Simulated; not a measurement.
Computed results, one entry a study.

## Work function of Pd(110): what the settings cost and change

The cell holds 7 atoms: 7 Pd. Cell: a = 3.890 Å, b = 2.751 Å, c = 26.252 Å, α = 90.0°, β = 90.0°, γ = 90.0°. Vacuum lies along c.

```
method                                               : plane-wave DFT, PBE, built-in PAW (and 8 further levels or steps)
program                                              : unnamed code
settings of one run                                  : metal Pd, face 110, setting PBE, built-in PAW (420 eV)
cost                                                 : 11 runs, 43 min in all on 4 threads of Arm Neoverse N1, shared host (the runs of this entry)
notes                                                : The program’s warnings: xc potential rough in thin density. The ladder’s slabs use the tabulated experimental lattice constant (two decimals; a low-temperature value for the alkali metals).
work function, PBE, built-in PAW (420 eV)              : 4.836 eV
work function, LDA, built-in PAW (420 eV)              : 5.236 eV
work function, RPBE, built-in PAW (420 eV)             : 4.652 eV
work function, r2SCAN, built-in PAW (500 eV)           : 4.830 eV
work function, LDA, norm-conserving (1116 eV)        : 5.239 eV
work function, PBE, all layers relaxed               : 4.865 eV
work function, PBE with spin-orbit coupling (420 eV) : 4.825 eV
```

PBE on the default files gives 4.84 eV, and the settings tried spread the value from 4.65 to 5.24 eV. At one geometry LDA lies 0.40 eV above PBE.

[Logs are printed without paths, hosts, clocks, repeated set-up lines and the standing remarks that a program may print on its own settings, such as how far it seeks lower states.]

[Hosts, paths, dates, database ids (printed as entryN), source tags and the programs' standing remarks are cut or masked in the printed files.]

[Maps of the electrostatic potential energy from the program leave out the sawtooth potential of an applied field or a dipole correction, so their vacuum need not be flat; planar profiles and work functions include it.]
